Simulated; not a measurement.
## GaCo (Pm-3m): a volume series of phonon spectra

Wanted: mode Grüneisen parameters of GaCo and a free-energy fit over volumes.

Calculated with an electronic-structure code; DFT PBEsol, scalar-relativistic, plane waves, PAW.

## (1) Starting point

It takes space group Pm-3m (No. 221, cubic). The conventional cell has a = 2.878 Å, b = 2.878 Å, c = 2.878 Å, α = 90.00°, β = 90.00°, γ = 90.00°. Ga has 8 Co at 2.49 Å nearest. Co has 8 Ga at 2.49 Å nearest. Farther neighbours are not listed.

## (2) A first coarse run

A cheap single point shows whether the cell is a metal or an insulator and how far it is from rest; that sets the k-mesh and the occupations of what follows.

File input.yaml:

```yaml
crystal:
  lattice:
    - [2.878, 0.0, 0.0]
    - [0.0, 2.878, 0.0]
    - [0.0, 0.0, 2.878]
  atoms:
    - { symbol: Ga, position: [0.5, 0.5, 0.5] }
    - { symbol: Co, position: [0.0, 0.0, 0.0], spin: 3.0 }
kpoints:
  mp_grid: { grid: [6, 6, 6] }
hamiltonian:
  xc: pbesol
scf:
  occupations: { method: gaussian, width: 0.1 }
  lower_state_search: "off"
output:
  forces: true
  stress: true
  eigenvalues: true
  populations: true
magnetization:
  spin_polarized: true
```

Started as:

```sh
$ dft run input.yaml --threads 4 --pin off --max-ram 8192MiB --backend cpu --events-out ev --progress --plain --runs-dir out
```

Numbers of over 12 decimals in the logs are rounded to 6 here.

Log:

```text
Engine: dft, aarch64-unknown-linux-gnu
Pseudopotentials: kind: paw
Pseudopotential: Ga, paw, valence charge 13, recommended cutoff 420 eV (normal), Ga.paw
Pseudopotential: Co, paw, valence charge 17, recommended cutoff 420 eV (normal), Co.paw
Functional definition: PBEsol
  exchange = pbesol_x
  correlation = pbesol_c
Crystal: 2 atoms, lattice volume = 23.838 Å³
Basis set: ecut = 420 eV, 461 PW (Γ), exchange–correlation on 40×40×40 points (8 copies of the dense FFT grid, shifted against one another)
Bands: 21, of which v1, the nominal top of the filled ones, is band 15 counted from 1 (14 counted from 0)
Symmetry: 48 space group operations
Space group: Pm-3m (ITA 221), of the structure as read, at distance tolerance 2.9e-5 Å
Magnetic group: BNS 221.92 (UNI 1594), of the structure as read, at distance tolerance 2.9e-5 Å
k-points: 20 of 216
Non-local potential: Ga, projectors of the file, l = 0: 2, l = 1: 2, l = 2: 3, l = 3: 1
Non-local potential: Co, projectors of the file, l = 0: 3, l = 1: 2, l = 2: 3, l = 3: 1
PAW form: soft (Blöchl's): semilocal exchange-correlation on the pseudo side does not see the compensation charge
PAW frozen core: Ga, regenerated for the run's functional, and the local potential with it (the file was generated under x = pbe(κ = 0.804, μ = 0.219515), c = pbe(β = 0.066725))
PAW frozen core: Co, regenerated for the run's functional, and the local potential with it (the file was generated under x = pbe(κ = 0.804, μ = 0.219515), c = pbe(β = 0.066725))
PAW one-centre angular grid: Ga, 590 points (default); XC on 64 Gauss nodes
PAW one-centre angular grid: Co, 590 points (default); XC on 64 Gauss nodes
Initial density: superposition of atomic densities (chi_scale 0.1, normalization cell)
Starting moments: Σ|m| = 3 μB on 1 of 2 sites
Initial wavefunctions: pseudopotential atomic-orbital guess
Functional: x = pbesol(κ = 0.804, μ = 0.123457), c = pbesol(β = 0.046)
SCF iter   1: F=—  HF=-8836.461406 eV  |F-HF|=—  |Δ(HF+E_count)|=         —  Δρ=1.83e-1 (↑1.06e-1 ↓1.83e-1)  dr2=2.30e0  dr2_m=4.44e0  M=1.150 μB ∫|m|=1.422 μB  β_m=0.30  ethr=3.10e-3  ⟨swp⟩=5.8  Hψ=3593  notcnv=0
preconditioner: auto → none  [metal: Δε(μ)=0.035 eV  Ē_g=15.592 eV  σ=0.100 eV  W_gap=0.20  n_scr=6 (ndim 8)  ℏωp=35.7 eV  f_vac=0.000  D(μ)=2.41/eV (n_scr^D=26)  sad-step TF]
SCF iter   2: F=—  HF=-8836.169678 eV  |F-HF|=—  |Δ(HF+E_count)|=   2.92e-1  Δρ=1.38e-1 (↑1.38e-1 ↓1.18e-1)  dr2=3.51e-1  dr2_m=3.48e0  M=1.324 μB ∫|m|=1.636 μB  β_m=0.30  ethr=3.10e-3  ⟨swp⟩=2.7  Hψ=1599  notcnv=0  defer=59
Mixer restart at iter 2: flushing history
spin-set hold released at iteration 2 (the charge has settled, or the pull on large starting moments outlasts its swing): the magnetisation degrees of freedom join the quasi-Newton model from the next iteration; the mixer history was flushed
SCF iter   3: F=—  HF=-8836.289961 eV  |F-HF|=—  |Δ(HF+E_count)|=   1.20e-1  Δρ=1.06e-1 (↑1.06e-1 ↓1.02e-1)  dr2=1.23e-1  dr2_m=2.33e0  M=1.184 μB ∫|m|=1.489 μB  β_m=0.55  ethr=1.17e-3  ⟨swp⟩=2.6  Hψ=1302  notcnv=0  defer=58
SCF iter   4: F=—  HF=-8837.073779 eV  |F-HF|=—  |Δ(HF+E_count)|=   7.84e-1  Δρ=1.06e-1 (↑1.06e-1 ↓2.13e-2)  dr2=2.28e0  dr2_m=4.41e-1  M=0.518 μB ∫|m|=0.861 μB  β_m=0.48  ethr=4.09e-4  ⟨swp⟩=3.1  Hψ=1690  notcnv=0  defer=58
SCF iter   5: F=—  HF=-8836.892465 eV  |F-HF|=—  |Δ(HF+E_count)|=   1.81e-1  Δρ=5.37e-2 (↑8.48e-3 ↓5.37e-2)  dr2=4.67e-1  dr2_m=1.32e-1  M=0.354 μB ∫|m|=0.586 μB  β_m=0.44  ethr=4.09e-4  ⟨swp⟩=2.9  Hψ=2028  notcnv=0  defer=56
SCF iter   6: F=—  HF=-8836.843684 eV  |F-HF|=—  |Δ(HF+E_count)|=   4.88e-2  Δρ=7.14e-3 (↑7.14e-3 ↓6.33e-3)  dr2=1.86e-2  dr2_m=5.22e-3  M=0.249 μB ∫|m|=0.407 μB  β_m=0.51  ethr=4.09e-4  ⟨swp⟩=2.1  Hψ=1664  notcnv=0  defer=55
SCF iter   7: F=—  HF=-8836.844292 eV  |F-HF|=—  |Δ(HF+E_count)|=   6.08e-4  Δρ=4.72e-3 (↑4.72e-3 ↓4.36e-3)  dr2=8.57e-3  dr2_m=1.12e-3  M=0.237 μB ∫|m|=0.348 μB  β_m=0.68  ethr=6.21e-5  ⟨swp⟩=2.0  Hψ=1321  notcnv=0  defer=55
SCF iter   8: F=—  HF=-8836.845679 eV  |F-HF|=—  |Δ(HF+E_count)|=   1.39e-3  Δρ=3.38e-3 (↑9.32e-4 ↓3.38e-3)  dr2=1.88e-3  dr2_m=5.56e-4  M=0.240 μB ∫|m|=0.343 μB  β_m=0.84  ethr=2.86e-5  ⟨swp⟩=1.2  Hψ=827  notcnv=0  defer=52
SCF iter   9: F=—  HF=-8836.845910 eV  |F-HF|=—  |Δ(HF+E_count)|=   2.31e-4  Δρ=4.39e-4 (↑4.39e-4 ↓4.31e-4)  dr2=2.93e-5  dr2_m=3.39e-5  M=0.229 μB ∫|m|=0.315 μB  β_m=0.92  ethr=6.28e-6  ⟨swp⟩=1.6  Hψ=921  notcnv=0  defer=52
[...]
SCF iter  33: F=—  HF=-8836.846025 eV  |F-HF|=—  |Δ(HF+E_count)|=   9.93e-6  Δρ=3.75e-4 (↑3.47e-4 ↓3.75e-4)  dr2=1.49e-7  dr2_m=2.85e-5  M=0.212 μB ∫|m|=0.289 μB  ethr=1.03e-10  ⟨swp⟩=5.9  Hψ=3669  notcnv=0
Mixer restart at iter 33: flushing history
iteration 33: the SCF's residuals had fallen too slowly under its mixing. It goes on by minimising its free energy, and can end on another state than longer mixing would; under `scf.algorithm: density_mixing` no SCF does so, but by `scf.convergence.dm_fallback`
SCF iter  34: F=—  HF=-8836.847144 eV  |F-HF|=—  |Δ(HF+E_count)|=   1.12e-3  Δρ=9.33e-4 (↑9.33e-4 ↓7.00e-4)  dr2=6.39e-6  dr2_m=1.46e-4  M=0.064 μB ∫|m|=0.090 μB  ethr=1.03e-10  ⟨swp⟩=4.7  Hψ=7276  notcnv=0
SCF iter  35: F=—  HF=-8836.847195 eV  |F-HF|=—  |Δ(HF+E_count)|=   5.10e-5  Δρ=7.35e-4 (↑7.35e-4 ↓3.90e-4)  dr2=2.28e-5  dr2_m=6.89e-5  M=0.060 μB ∫|m|=0.083 μB  ethr=1.03e-10  ⟨swp⟩=2.8  Hψ=3874  notcnv=0
SCF iter  36: F=—  HF=-8836.847329 eV  |F-HF|=—  |Δ(HF+E_count)|=   1.35e-4  Δρ=6.69e-5 (↑2.71e-5 ↓6.69e-5)  dr2=1.31e-6  dr2_m=8.91e-8  M=0.002 μB ∫|m|=0.003 μB  ethr=1.03e-10  ⟨swp⟩=3.6  Hψ=3635  notcnv=0
SCF iter  37: F=—  HF=-8836.847329 eV  |F-HF|=—  |Δ(HF+E_count)|=   1.51e-7  Δρ=1.55e-5 (↑1.55e-5 ↓1.50e-5)  dr2=1.05e-9  dr2_m=5.05e-8  M=0.002 μB ∫|m|=0.003 μB  ethr=1.03e-10  ⟨swp⟩=2.4  Hψ=2931  notcnv=0
SCF iter  38: F=—  HF=-8836.847329 eV  |F-HF|=—  |Δ(HF+E_count)|=   1.44e-7  Δρ=7.55e-6 (↑3.80e-6 ↓7.55e-6)  dr2=1.68e-9  dr2_m=6.87e-9  M=0.001 μB ∫|m|=0.001 μB  ethr=3.51e-12  ⟨swp⟩=2.4  Hψ=3276  notcnv=0
SCF iter  39: F=—  HF=-8836.847329 eV  |F-HF|=—  |Δ(HF+E_count)|=   1.47e-9  Δρ=5.18e-6 (↑3.91e-6 ↓5.18e-6)  dr2=8.60e-10  dr2_m=4.47e-9  M=0.001 μB ∫|m|=0.001 μB  ethr=3.51e-12  ⟨swp⟩=1.0  Hψ=2425  notcnv=0
SCF iter  40: F=-8836.847329 eV  HF=-8836.847329 eV  |F-HF|=1.09e-11  |Δ(HF+E_count)|=   1.47e-8  Δρ=5.86e-7 (↑1.72e-7 ↓5.86e-7)  dr2=2.89e-11  dr2_m=2.69e-11  M=0.000 μB ∫|m|=0.000 μB  ethr=2.87e-12  ⟨swp⟩=1.1  Hψ=2453  notcnv=0
SCF iter  41: F=-8836.847329 eV  HF=-8836.847329 eV  |F-HF|=1.09e-11  |Δ(HF+E_count)|=    0.00e0  Δρ=5.87e-7 (↑1.72e-7 ↓5.87e-7)  dr2=2.89e-11  dr2_m=2.70e-11  M=0.000 μB ∫|m|=0.000 μB  ethr=1.00e-12  ⟨swp⟩=1.1  Hψ=2474  notcnv=0
WARN: the starting moments were not kept: the SCF closed with an absolute magnetisation of 5.8e-5 μB, where they sum to 3 μB in size (1 site). That is at most 0.1 of that sum. Measured as dr2_m measures the in/out step, that magnetisation stands 7.1e-9 eV from none, at or under the dr2_threshold of 1.0e-7 eV: it is no larger than a step whose dr2_m would equal this threshold. The system may hold no moment; this SCF s [...]
SCF 1 converged in 41 iterations: F = -8836.847329 eV  dr2 = 2.89e-11
  greatest PAW one-centre occupation: 1.001 electrons in one spin orbital (limit 2), on the Co atom at site 1 (counted from 0), in its partial waves of l = 1
SCF converged after 41 iterations
Stability not told: the SCF's own minimisation came to no verdict on its close; the lowest value that the minimisation read is 4.4e-2 (residual 8.7e-6): no lower mode is shown, and none is ruled out
Magnetization: 0.0000 μB (15.0000 up, 15.0000 down)
Absolute magnetization: 0.0001 μB (∫|ρ↑−ρ↓|, with the PAW one-centre terms)
Spin contamination: 0.0000 ħ² per cell (⟨S²⟩ above its minimum at these occupations)
Per-site moments (μB) at R_I (Å): [(-2.1504464745237853e-6, 1.028124), (5.014797586238735e-5, 1.028124)]
Free energy (F): -8836.847329 eV
Harris-Foulkes:  -8836.847329 eV  (|F-HF|=1.09e-11)
Internal energy: -8836.841971 eV  (E = F + TS)
E sigma→0 (E₀):  -8836.844650 eV
Entropy (-TS):   -0.005359 eV (-2.679 meV/atom)
Fermi energy:    16.715729 eV
--- Per-component energies (eV) ---
  E_band       = -219.775546
  E_kinetic    = 573.494292
  E_local      = -4484.312446  (includes V_loc(G=0)·N_el)
  E_nonlocal   = 887.297232
  E_hartree    = 1986.786596
  E_xc         = -227.217281
  E_vxc        = -263.960773  (∫ρ·V_xc dr)
  E_paw        = -3436.325298  (= ΣΔE_a)
  E_vpaw       = -905.866556  (= ΣTr[D̂ρ^β])
  E_aug_tail   = -0.000054  (compensation charges beyond the density's cutoff)
  E_ewald      = -4137.616408
  E_core_change = 1.051397  (= ΣΔE_core)
  E_smearing   = -0.005359  (= −TS)
  E_closure    = -0.000000  (closes the sum)
  Σ components = -8836.847329   (vs F -8836.847329, Δ=0.00e0)
--- Forces (eV/Å), atoms counted from 1 ---
  atom   1  Ga     0.00000000    -0.00000000    -0.00000000
  atom   2  Co    -0.00000000    -0.00000000     0.00000000
  max |Σ_I F_I| component: 3.84e-29 eV/Å
--- Stress (GPa, compression-positive) ---
       -7.444037       0.000000       0.000000
        0.000000      -7.444037       0.000000
        0.000000       0.000000      -7.444037
  P = ⅓ Tr σ = -7.4440 GPa (-74.440 kbar)
--- Band table (eV; the first three rows and the last of 40) ---
  k-point 0 ↑: bands = [... 11 lower, 14.1564, 16.0128, 16.0128, 16.0128, 21.8813, 21.8813, 21.8813, 27.7299, ... 2 higher]
  k-point 1 ↑: bands = [... 11 lower, 14.2108, 15.7000, 15.7000, 16.0143, 19.1744, 22.7699, 22.7699, 27.8209, ... 2 higher]
  k-point 2 ↑: bands = [... 11 lower, 14.3238, 15.1975, 15.1975, 16.0172, 17.0567, 24.9873, 24.9873, 28.0728, ... 2 higher]
  k-point 19 ↓: bands = [... 11 lower, 12.6246, 16.5155, 16.5155, 17.3588, 20.5328, 20.5328, 20.5328, 21.5343, ... 2 higher]
--- Löwdin populations: 2 sites ---
  site symbol       q [e]    m [muB]
     0     Ga     13.3925    -0.0000
     1     Co     16.4803     0.0000
  spilling = 0.004237 (of n_electrons = 30.000000)
```

The job ended after 3.4 s (4 threads of Arm Neoverse V2, shared host; peak memory 0.32 GiB).

In the SCF lines HF is the Harris–Foulkes energy and dr2 the Hartree energy of the density residual, in eV; the loop may stop once dr2 is under the threshold and the program's other checks hold. Hψ counts applications of the Hamiltonian.

This step gave:

```
pressure          : -7.444 GPa
volume per atom   : 11.92 Å³
gap on the k-mesh : 0 eV
```

The start is under -7.4 GPa at this level and looks like a metal on this mesh.

## (3) Finding the static equilibrium

The vibrations must be taken about the equilibrium of this functional, not about the starting cell, so the structure is relaxed.

File input.yaml:

```yaml
crystal:
  lattice:
    - [2.878, 0.0, 0.0]
    - [0.0, 2.878, 0.0]
    - [0.0, 0.0, 2.878]
  atoms:
    - { symbol: Ga, position: [0.5, 0.5, 0.5] }
    - { symbol: Co, position: [0.0, 0.0, 0.0] }
kpoints:
  mp_grid: { grid: [14, 14, 14] }
hamiltonian:
  xc: pbesol
scf:
  occupations: { method: gaussian, width: 0.1 }
output:
  forces: true
  stress: true
  eigenvalues: true
  write_density: true
  write_potential: true
  elf: true
  volumetric_format: npy
relax:
  adjacent_minimum: "off"
  f_tol: 0.005
  max_steps: 80
  cell: { stress_tol: 0.05 }
```

Log:

```text
[...]
Crystal: 2 atoms, lattice volume = 23.838 Å³
Basis set: ecut = 420 eV, 461 PW (Γ), exchange–correlation on 40×40×40 points (8 copies of the dense FFT grid, shifted against one another)
Bands: 19, of which v1, the nominal top of the filled ones, is band 15 counted from 1 (14 counted from 0)
Symmetry: 48 space group operations
[...]
k-points: 120 of 2744
[...]
SCF iter   1: F=—  HF=-8836.848459 eV  |F-HF|=—  |Δ(HF+E_count)|=         —  Δρ=2.35e-2  dr2=8.14e-2  ethr=1.77e-3  ⟨swp⟩=5.1  Hψ=9280  notcnv=0
[...]
SCF iter   6: F=-8836.838216 eV  HF=-8836.838216 eV  |F-HF|=4.30e-8  |Δ(HF+E_count)|=   1.20e-6  Δρ=1.66e-5  dr2=3.21e-8  ethr=3.33e-10  ⟨swp⟩=9.4  Hψ=17883  notcnv=0
SCF 1 converged in 6 iterations: F = -8836.838216 eV  dr2 = 3.21e-8
  Residual-converged pass: ⟨swp⟩=1.0  Hψ=2762  notcnv=0  max |occ|·‖R‖ = 7.0e-9 eV (tolerance 1.0e-8 eV)  dr2=3.21e-8  dr2_onsite=2.20e-8  max |Δocc| = 1.2e-10
[...]
relax step   1: F+E_penalty+E_count = -8836.83821616 eV  Δ(F+E_penalty+E_count) = +0.000e0 eV  max|allowed force component| = 1.315e-30 eV/Å  Δτ_max = 0.0000 Å  P = -7.304 GPa  Ω = 23.838 Å³  (6 SCF iters, dr2 threshold 1.00e-7 eV, accepted)
Crystal: 2 atoms, lattice volume = 23.211 Å³
[...]
iter 1 solved again at ethr=2.52e-6 eV; its pass at ethr=3.10e-3 eV (dr2=7.57e-4 eV) is discarded
[...]
SCF iter   6: F=-8836.858253 eV  HF=-8836.858253 eV  |F-HF|=1.42e-9  |Δ(HF+E_count)|=   5.34e-8  Δρ=4.70e-6  dr2=2.95e-9  ethr=6.67e-10  ⟨swp⟩=8.4  Hψ=15295  notcnv=0
SCF 2 converged in 6 iterations: F = -8836.858253 eV  dr2 = 2.95e-9
relax step   2: F+E_penalty+E_count = -8836.85825286 eV  Δ(F+E_penalty+E_count) = -2.004e-2 eV  max|allowed force component| = 1.367e-29 eV/Å  Δτ_max = 0.0000 Å  P = -2.586 GPa  Ω = 23.211 Å³  energy of the carried Pulay correction = +4.485e-4 eV  (6 SCF iters, dr2 threshold 2.00e-7 eV, accepted)
Crystal: 2 atoms, lattice volume = 22.881 Å³
[...]
SCF iter   6: F=-8836.860984 eV  HF=-8836.860984 eV  |F-HF|=1.24e-10  |Δ(HF+E_count)|=   1.01e-8  Δρ=1.29e-6  dr2=2.23e-10  ethr=2.75e-10  ⟨swp⟩=5.8  Hψ=13607  notcnv=0
SCF 3 converged in 6 iterations: F = -8836.860984 eV  dr2 = 2.23e-10
relax step   3: F+E_penalty+E_count = -8836.86098417 eV  Δ(F+E_penalty+E_count) = -2.731e-3 eV  max|allowed force component| = 1.735e-29 eV/Å  Δτ_max = 0.0000 Å  P = +0.204 GPa  Ω = 22.881 Å³  energy of the carried Pulay correction = +6.892e-4 eV  (6 SCF iters, dr2 threshold 2.00e-7 eV, accepted)
[...]
relax step   4: F+E_penalty+E_count = -8836.86098141 eV  Δ(F+E_penalty+E_count) = +2.756e-6 eV  max|allowed force component| = 1.183e-29 eV/Å  Δτ_max = 0.0000 Å  P = -0.005 GPa  Ω = 22.905 Å³  energy of the carried Pulay correction = +6.718e-4 eV  (6 SCF iters, dr2 threshold 1.04e-7 eV, accepted)
[...]
SCF iter   6: F=-8836.860363 eV  HF=-8836.860363 eV  |F-HF|=1.82e-12  |Δ(HF+E_count)|=  1.82e-12  Δρ=8.59e-8  dr2=6.88e-13  ethr=1.00e-12  ⟨swp⟩=4.0  Hψ=10055  notcnv=0
SCF 5 converged in 6 iterations: F = -8836.860363 eV  dr2 = 6.88e-13
relax step   5: F+E_penalty+E_count = -8836.86036315 eV  Δ(F+E_penalty+E_count) = +6.183e-4 eV  max|allowed force component| = 1.288e-29 eV/Å  Δτ_max = 0.0000 Å  P = -0.017 GPa  Ω = 22.905 Å³  stress off target by 1.65e-2 GPa  SCF on the basis re-selected at this cell (its energy is not comparable with the rows above)  (6 SCF iters)
basis re-selected at this cell: Δ(F+E_penalty+E_count) = +6.183e-4 eV, ΔP = -0.011 GPa vs the last step (what re-selecting the basis moved, of the pressure what is left beyond the Pulay correction that the steps carried, after the strain that the cell walked since its last selection, with what the two solves' SCF thresholds leave and, on support functions, any second-order correction that the steps lacked; it is no m [...]
SCF converged after 6 iterations
Free energy (F): -8836.860363 eV
[...]
Internal energy: -8836.853864 eV  (E = F + TS)
E sigma→0 (E₀):  -8836.857113 eV
Entropy (-TS):   -0.006500 eV (-3.250 meV/atom)
Fermi energy:    17.597552 eV
[...]
--- Stress (GPa, compression-positive) ---
       -0.016549       0.000000      -0.000000
        0.000000      -0.016549      -0.000000
       -0.000000      -0.000000      -0.016549
  P = ⅓ Tr σ = -0.0165 GPa (-0.165 kbar)
--- Band table (eV; the first three rows and the last of 120) ---
  k-point 0: bands = [... 11 lower, 14.8522, 16.8197, 16.8197, 16.8197, 22.8588, 22.8588, 22.8588, 28.8292]
  k-point 1: bands = [... 11 lower, 14.8628, 16.7485, 16.7485, 16.8198, 22.1107, 23.0391, 23.0391, 28.8434]
  k-point 2: bands = [... 11 lower, 14.8929, 16.5626, 16.5626, 16.8201, 20.6209, 23.5522, 23.5522, 28.8859]
  k-point 119: bands = [... 11 lower, 13.2448, 17.3560, 17.3560, 18.4506, 21.4488, 21.4488, 21.4488, 22.5578]
--- Relaxed structure (4 steps of the walk, 4 accepted, 1 SCFs on fresh bases) ---
  F+E_penalty+E_count = -8836.86036315 eV   max|allowed force component| = 1.288e-29 eV/Å   (the final SCF, on the basis selected at the relaxed cell)
  cell:  # Å, volume = 22.9051 Å³
    - [2.839952, 0, 0]
    - [0, 2.839952, 0.0]
    - [0, 0.0, 2.839952]
  atoms:
    - { symbol: Ga, position: [0.500000, 0.500000, 0.500000] }
    - { symbol: Co, position: [0, 0, 0] }
```

Elapsed: 4.2 s, on 4 threads; peak memory 0.38 GiB; 15 s of CPU time.

The steps of the relaxation:

```tsv
step	energy less that of the first step (eV)	largest force component (eV/Å)	pressure (GPa)	volume (Å³)
1	0.0000	0.0000	-7.30	23.84
2	-0.0200	0.0000	-2.59	23.21
3	-0.0228	0.0000	0.20	22.88
4	-0.0228	0.0000	-0.01	22.91
5*	-0.0221	0.0000	-0.02	22.91
```

Relaxation steps marked * repeat the geometry before them on a plane-wave basis chosen anew for their cell, so energy and pressure can jump there.

The run keeps the 48 symmetry operations that it works with, so distortions that break them were not tested.

```tsv
conventional cell, symmetrised	before	after	change
a (Å)	2.878	2.840	-1.3 %
b (Å)	2.878	2.840	-1.3 %
c (Å)	2.878	2.840	-1.3 %
volume (Å³/atom)	11.92	11.45	-3.9 %
```

The relaxed structure:

```xyz
2
Lattice="2.8400 0.0000 0.0000 0.0000 2.8400 0.0000 0.0000 0.0000 2.8400" Properties=species:S:1:pos:R:3 pbc="T T T"
Ga    1.4200    1.4200    1.4200
Co    0.0000    0.0000    0.0000
```

Numbers from this step:

| Item | Value |
| --- | --- |
| pressure | -0.01655 GPa |
| volume per atom | 11.45 Å³ |

Valence density in the ac plane at fractional y = 0.000, with atoms of Co within 0.2 Å of it. It is the smooth field of the valence electrons, not physical close to the nuclei.

Ten steps, logarithmic in the rise over the least value, from '0' (0 e/Å³) to '9' (57 e/Å³):
```
986420000002468
765310000001356
443100000000134
221000000000012
000000000000000
000000000000000
000000000000000
000000000000000
000000000000000
000000000000000
221000000000012
443100000000134
765310000001356
986420000002468
997420000002479
```
Columns run along a (2.8 Å), rows up along c (2.8 Å). Atoms in or near the plane, at fractional coordinates: Co at (0.00, 0.00).

Electrostatic potential energy in the ac plane at fractional y = 0.000, with atoms of Co within 0.2 Å of it. With pseudopotentials it is smooth inside the atoms' cores, unlike the true potential.

Ten even steps from '_' (-48 eV) to '@' (18 eV):
```
____..--**%%@@@@@@@@%%**--..__
__..::==##@@@@@@@@@@@@##==::..
::--==**%%@@@@@@@@@@@@%%**==--
++**##%%@@@@@@@@@@@@@@@@%%##**
%%%%@@@@@@@@@@@@@@@@@@@@@@@@%%
@@@@@@@@@@@@@@@@@@@@@@@@@@@@@@
@@@@@@@@@@@@@@@@@@@@@@@@@@@@@@
@@@@@@@@@@@@@@@@@@@@@@@@@@@@@@
@@@@@@@@@@@@@@@@@@@@@@@@@@@@@@
%%%%@@@@@@@@@@@@@@@@@@@@@@@@%%
++**##%%@@@@@@@@@@@@@@@@%%##**
::--==**%%@@@@@@@@@@@@%%**==--
__..::==##@@@@@@@@@@@@##==::..
____..--**%%@@@@@@@@%%**--..__
______::++%%@@@@@@@@%%++::____
```
Columns run along a (2.8 Å; values clipped at the 3rd and 97th percentile), rows up along c (2.8 Å). Atoms in or near the plane, at fractional coordinates: Co at (0.00, 0.00).

ELF in the ac plane at fractional y = 0.000, with atoms of Co within 0.2 Å of it. It is the smooth field of the valence electrons, not physical close to the nuclei.

Ten even steps from '_' (0.14) to '@' (0.99):
```
@@@@##--______::::______--##@@
%%##==..____..::::..____..==##
----..______..::::..______..--
__________..::::::::..________
________....::::::::....______
____....::::::::::::::::....__
::::::::::::::::::::::::::::::
::::::::::::::::::::::::::::::
____....::::::::::::::::....__
________....::::::::....______
__________..::::::::..________
----..______..::::..______..--
%%##==..____..::::..____..==##
@@@@##--______::::______--##@@
@@@@%%--______::::______--%%@@
```
Columns run along a (2.8 Å), rows up along c (2.8 Å). Atoms in or near the plane, at fractional coordinates: Co at (0.00, 0.00).

The relaxation ends with a pressure of -0.02 GPa.

(Part 1 of 4 ends here.)

[Logs are printed without paths, hosts, clocks, repeated set-up lines and the standing remarks that a program may print on its own settings, such as how far it seeks lower states.]

[Hosts, paths, dates, database ids (printed as entryN), source tags and the programs' standing remarks are cut or masked in the printed files.]

[A step with changed settings may run another functional than the one named; its input shows which.]

[Of the runs on displaced cells, only some may be shown.]
